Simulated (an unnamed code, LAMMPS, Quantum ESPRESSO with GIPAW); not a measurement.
# NMR parameters of a model of borosilicate glass, Si5B4Li4O18, part 3 of 3

LAMMPS, the unnamed code and Quantum ESPRESSO with GIPAW; PBE.

So far. Step 3 (Electric field gradients): The largest coupling is 7.1 MHz, on O17 (bridging B-O-Si).

### Step 6. NMR parameters atom by atom

To read the numbers as a spectroscopist would, each atom is sorted by its first and second neighbours.

Reference lines, from the same functional and files: 29Si: δ = (307.6 − σ) / 1.246, zero at TMS, fitted to 11 measured sites in Al2Si2O5(OH)4, Al2SiO5, BaSiO3, Li2Si2O5, LiAlSi2O6, Mg3Si4O10(OH)2, Na2Si2O5, SiO2 and SrLi2SiO4 and others, with a scatter of 1.4 ppm (standard error over the points kept); 11B: δ = (94.1 − σ) / 0.982, zero at BF3·OEt2, fitted to 4 measured sites in BN, Ca(BH4)2, CaB2Si2O8 and Na2Al2B2O7, with a scatter of 0.19 ppm (standard error over the points kept); 7Li: δ = (88.02 − σ), zero at aqueous Li+, fitted to 7 measured sites in Li2CO3, Li2O, Li2S, Li2Si2O5, Li3PO4, LiF and SrLi2SiO4, with a scatter of 0.56 ppm (standard error over the points kept); 17O: δ = (263.5 − σ) / 1.182, zero at liquid water, fitted to 7 measured sites in Al2O3, Li2SO4·H2O, MgO, Na2Si2O5 and SiO2, with a scatter of 5.0 ppm (standard error over the points kept). Those crystals were relaxed in atoms and cell by the unnamed code on the PAW set used for this model (soft_1). The σ that goes into the lines is σ_iso plus the shape term of a spherical sample, 6.8 ppm here. The silicon line rests on four-coordinate oxides alone. NaBH4 (an ordered model of a disordered phase, 8 ppm off the line) was left out of the boron fit.

The shieldings hold no macroscopic shape term. Neighbours count within bond cut-offs, each next neighbour once, also across a shared edge; Qn counts bridges to any network cation, and angles are those at anions between two network cations; modifiers count anions within a fixed reach (Li 2.6, Na and Ca 3.0, Sr 3.2, Ba 3.4, K 3.45 Å to O), and bonds to H stay out of an anion's mean; (×n) marks like atoms. Qn is a tetrahedron with n bridging anions; a number in brackets is a coordination number. C_Q is for 11B, 7Li and 17O.

```csv
atom,surroundings,further,mean bond (Å),bridge angle (°),σ_iso (ppm),span (ppm),δ_iso (ppm),C_Q (MHz),η_Q
Si1,Q3,next 3 Si,1.645,143,418.6,123.7,-94.6,-,-
Si2,Q3,"next 2 B, 1 Si",1.636,147,427.2,133.2,-101.5,-,-
Si3,Q4,"next 1 B, 3 Si",1.627,141,431.2,31.9,-104.7,-,-
Si4,Q4,"next 2 B, 2 Si",1.635,142,431.3,52.2,-104.8,-,-
Si5,Q4,"next 3 B, 1 Si",1.637,138,427.0,43.8,-101.3,-,-
B6,B[3],next 2 Si,1.379,137,73.4,60.7,14.2,2.46,0.55
B7,B[4],"next 2 B, 2 Si",1.488,136,89.0,10.2,-1.8,0.36,0.98
B8,B[3],"next 1 B, 2 Si",1.375,134,73.0,11.2,14.5,2.54,0.16
B9,B[3],"next 1 B, 2 Si",1.382,136,74.2,22.2,13.4,2.42,0.30
Li10,Li[4],-,1.971,-,81.97,13.9,-0.77,-0.230,0.71
Li11,Li[3],-,1.968,-,82.06,19.4,-0.86,-0.328,0.77
Li12,Li[4],-,1.999,-,81.82,13.7,-0.62,0.242,0.88
Li13,Li[4],-,2.080,-,81.86,11.2,-0.65,-0.268,0.68
O14,bridging B-O-Si,-,1.491,146,170.5,133.0,72.9,-6.19,0.56
O15,bridging B-O-B,near 2 Li,1.453,125,163.9,129.5,78.5,-5.89,0.61
O16,bridging B-O-Si,near 1 Li,1.551,143,202.2,77.7,46.1,-6.77,0.40
O17,bridging B-O-Si,-,1.522,146,204.6,65.0,44.1,-7.07,0.10
O18,bridging B-O-B,near 1 Li,1.437,131,152.0,150.3,88.6,-6.07,0.29
O19,bridging Si-O-Si,-,1.630,145,211.5,75.9,38.2,-6.19,0.23
O20,bridging B-O-Si,near 1 Li,1.543,134,184.9,110.4,60.8,-6.12,0.82
O21,bridging Si-O-Si,-,1.635,148,202.4,81.0,45.9,-6.19,0.10
O22,non-bridging B-O,near 2 Li,1.324,-,151.0,215.9,89.5,4.84,0.34
O23,non-bridging Si-O,near 2 Li,1.581,-,206.3,82.8,42.6,-3.41,0.34
O24,bridging Si-O-Si,-,1.627,143,201.3,89.3,46.9,-5.85,0.09
O25,bridging B-O-Si,-,1.513,130,173.8,101.1,70.1,-5.89,0.53
O26,non-bridging Si-O,near 2 Li,1.586,-,208.7,50.4,40.6,-3.27,0.13
O27,bridging B-O-Si,-,1.504,145,184.9,116.2,60.7,-6.59,0.60
O28,bridging B-O-Si,near 1 Li,1.535,130,180.3,125.2,64.6,-5.77,0.72
O29,bridging B-O-Si,near 1 Li,1.522,144,165.3,143.0,77.4,-6.31,0.62
O30,bridging Si-O-Si,near 1 Li,1.658,152,205.8,85.4,43.0,-6.21,0.35
O31,bridging Si-O-Si,near 1 Li,1.669,130,197.6,71.1,50.0,-5.08,0.72
```

Gathered by surroundings (P_Q = |C_Q| (1 + η²/3)^½):

```csv
nucleus,surroundings,atoms,scale,mean (ppm),range (ppm),mean P_Q (MHz)
29Si,Q3,2,δ_iso,-98.0,-101.5 to -94.6,-
29Si,Q4,3,δ_iso,-103.6,-104.8 to -101.3,-
11B,B[3],3,δ_iso,14.0,13.4 to 14.5,2.53
11B,B[4],1,δ_iso,-1.8,-,0.42
7Li,Li[4],3,δ_iso,-0.68,-0.77 to -0.62,0.269
7Li,Li[3],1,δ_iso,-0.86,-,0.359
17O,non-bridging B-O,1,δ_iso,89.5,-,4.93
17O,bridging B-O-B,2,δ_iso,83.6,78.5 to 88.6,6.20
17O,bridging B-O-Si,8,δ_iso,62.1,44.1 to 77.4,6.67
17O,bridging Si-O-Si,5,δ_iso,44.8,38.2 to 50.0,6.03
17O,non-bridging Si-O,2,δ_iso,41.6,40.6 to 42.6,3.38
```

Simulated spectrum: 29Si MAS at 10 kHz, 14.1 T (119.4 MHz), lines broadened by 6 ppm; rigid lattice, with dipolar and J couplings left out.

(δ (ppm), intensity): (20.2, 0.00), (13.4, 0.00), (6.7, 0.00), (-0.1, 0.00), (-6.9, 0.00), (-13.7, 0.01), (-20.4, 0.01), (-27.2, 0.00), (-34.0, 0.00), (-40.7, 0.00), (-47.5, 0.00), (-54.3, 0.00), (-61.1, 0.00), (-67.8, 0.00), (-74.6, 0.00), (-81.4, 0.01), (-88.1, 0.03), (-94.9, 0.35), (-101.7, 0.93), (-102.8, 1.00), (-108.5, 0.26), (-115.2, 0.02), (-122.0, 0.01), (-128.8, 0.00), (-135.5, 0.00), (-142.3, 0.00), (-149.1, 0.00), (-155.8, 0.00), (-162.6, 0.00), (-169.4, 0.00), (-176.2, 0.01), (-182.9, 0.01), (-189.7, 0.00), (-196.5, 0.00), (-203.2, 0.00), (-210.0, 0.00), (-216.2, 0.00)

Well-separated maxima, weaker and overlapping ones left out (ppm: height): -102.8: 1.00. Spinning sidebands lie 84 ppm apart.

Simulated spectrum: 11B fast MAS, 16.4 T (224.1 MHz), central transition to second order, lines broadened by 1.2 ppm; rigid lattice, with dipolar and J couplings and satellite transitions left out.

δ (ppm), intensity and a bar:
```
     19.4       0.00 
     18.6       0.00 
     17.9       0.00 
     17.1       0.01 
     16.3       0.01 
     15.6       0.02 
     14.8       0.04 #
     14.0       0.18 #####
     13.3       0.50 ###############
     12.5       0.71 #####################
     11.7       0.82 #########################
     11.5       0.83 #########################
     11.0       0.80 ########################
     10.2       0.81 ########################
      9.4       0.70 #####################
      8.6       0.42 ############
      7.9       0.22 #######
      7.1       0.12 ####
      6.3       0.07 ##
      5.6       0.02 #
      4.8       0.01 
      4.0       0.01 
      3.3       0.00 
      2.5       0.01 
      1.7       0.01 
      1.0       0.01 
      0.2       0.02 #
     -0.6       0.07 ##
     -1.3       0.57 #################
     -1.9       1.00 ##############################
     -2.1       0.90 ###########################
     -2.9       0.18 #####
     -3.6       0.03 #
     -4.4       0.01 
     -5.2       0.01 
     -5.9       0.00 
     -6.7       0.00 
     -7.4       0.00
```

Well-separated maxima, weaker and overlapping ones left out (ppm: height): 11.5: 0.83, -1.9: 1.00.

Simulated spectrum: 7Li fast MAS, 18.8 T (311.1 MHz), central transition to second order, lines broadened by 0.8 ppm; rigid lattice, with dipolar and J couplings and satellite transitions left out.

δ (ppm), intensity and a bar:
```
     2.59       0.00 
     2.40       0.00 
     2.21       0.00 
     2.01       0.00 
     1.82       0.01 
     1.63       0.01 
     1.44       0.01 
     1.24       0.01 
     1.05       0.01 
     0.86       0.01 
     0.66       0.02 
     0.47       0.03 #
     0.28       0.04 #
     0.08       0.09 ###
    -0.11       0.22 #######
    -0.30       0.46 ##############
    -0.49       0.77 #######################
    -0.69       0.99 ##############################
    -0.75       1.00 ##############################
    -0.88       0.93 ############################
    -1.07       0.65 ####################
    -1.27       0.36 ###########
    -1.46       0.16 #####
    -1.65       0.07 ##
    -1.84       0.03 #
    -2.04       0.02 #
    -2.23       0.02 
    -2.42       0.01 
    -2.62       0.01 
    -2.81       0.01 
    -3.00       0.01 
    -3.20       0.01 
    -3.39       0.01 
    -3.58       0.00 
    -3.77       0.00 
    -3.97       0.00 
    -4.14       0.00
```

Well-separated maxima, weaker and overlapping ones left out (ppm: height): -0.75: 1.00.

### Step 7. Summary of results

```json
{"non-bridging anions per network cation": "0.33", "share of four-coordinate boron": "1 of 4", "29Si in Q3": "2 atoms, mean δ_iso -98.0 ppm", "29Si in Q4": "3 atoms, mean δ_iso -103.6 ppm", "11B, B with 3 neighbours": "3 atoms, mean δ_iso 14.0 ppm, mean P_Q 2.53 MHz", "11B, B with 4 neighbours": "1 atom, mean δ_iso -1.8 ppm, mean P_Q 0.42 MHz", "7Li, Li with 4 neighbours": "3 atoms, mean δ_iso -0.68 ppm, mean P_Q 0.27 MHz", "7Li, Li with 3 neighbours": "1 atom, mean δ_iso -0.86 ppm, mean P_Q 0.36 MHz", "17O, non-bridging B-O": "1 atom, mean δ_iso 89.5 ppm, mean P_Q 4.93 MHz", "17O, bridging B-O-B": "2 atoms, mean δ_iso 83.6 ppm, mean P_Q 6.20 MHz", "17O, bridging B-O-Si": "8 atoms, mean δ_iso 62.1 ppm, mean P_Q 6.67 MHz", "17O, bridging Si-O-Si": "5 atoms, mean δ_iso 44.8 ppm, mean P_Q 6.03 MHz", "17O, non-bridging Si-O": "2 atoms, mean δ_iso 41.6 ppm, mean P_Q 3.38 MHz"}
```

The 31 atoms fall into 11 classes of surroundings; 29Si covers δ_iso -104.8 to -94.6 ppm over Q3 and Q4. The mean 29Si shift falls with the number of bridging anions, by 6 ppm per bridge from Q3 to Q4, the order on which Qn assignments rest, though the sites also differ in their next neighbours, which move the shift too. Higher coordination shields B: the mean shift drops by 16 ppm for each further neighbour, judged on single atoms in some classes. Planar BO3 has the far larger coupling (P_Q 2.5 against 0.4 MHz), which broadens its line and pulls it towards the narrow BO4 line, the more so the weaker the magnet. Non-bridging oxygens have smaller couplings than bridging ones (mean P_Q 3.9 against 6.4 MHz), as their bonds to the modifiers are more ionic. The cell shrank by 1.1 % in volume. Not shown: 1 further run without a result: gipaw.x (a loose SCF threshold) reached its time limit. The shares of structural units belong to this one small cell, cooled at 20 K/ps, and are not those of a real glass; strain and the lack of motion tend to raise C_Q of tetrahedral and modifier sites. In tests on four oxide crystals this set-up gave field gradients 4 to 9 % above those of a second PAW code at oxygen, and 6 % below at Al in corundum. The k mesh (2×2×2, shifted) is coarse and was not converged for this cell.

Wall times in the study that this comes from, which may hold more runs than are used here (Li4Si5B4O18, 31 atoms), on shared hosts:

| program | run | level | k-mesh | cutoff | hardware | wall time |
| --- | --- | --- | --- | --- | --- | --- |
| unnamed code | cell relaxation | PBE | 2×2×2 | 420 eV | 4 threads of Arm Neoverse V1 | 99 s |
| unnamed code | SCF and fields at the nuclei | PBE | 2×2×2 | 420 eV | 4 threads of Arm Neoverse V1 | 9.9 s |

Each time is that of one step. Some steps read the files of earlier runs, which need not all be listed here.

[Banner, clock, file and message-heading lines were taken out of the pw.x and gipaw.x logs.]

[Logs are printed without paths, hosts, clocks, repeated set-up lines and the standing remarks that a program may print on its own settings, such as how far it seeks lower states.]

[Hosts, paths, dates, database ids (printed as entryN), source tags and the programs' standing remarks are cut or masked in the printed files.]

[Where a shifted k mesh is named, it is that of the shielding runs; field gradients and relaxations by the unnamed code can have run on the unshifted mesh.]

[This study's Quantum ESPRESSO runs used a patched development version (8.0dev).]
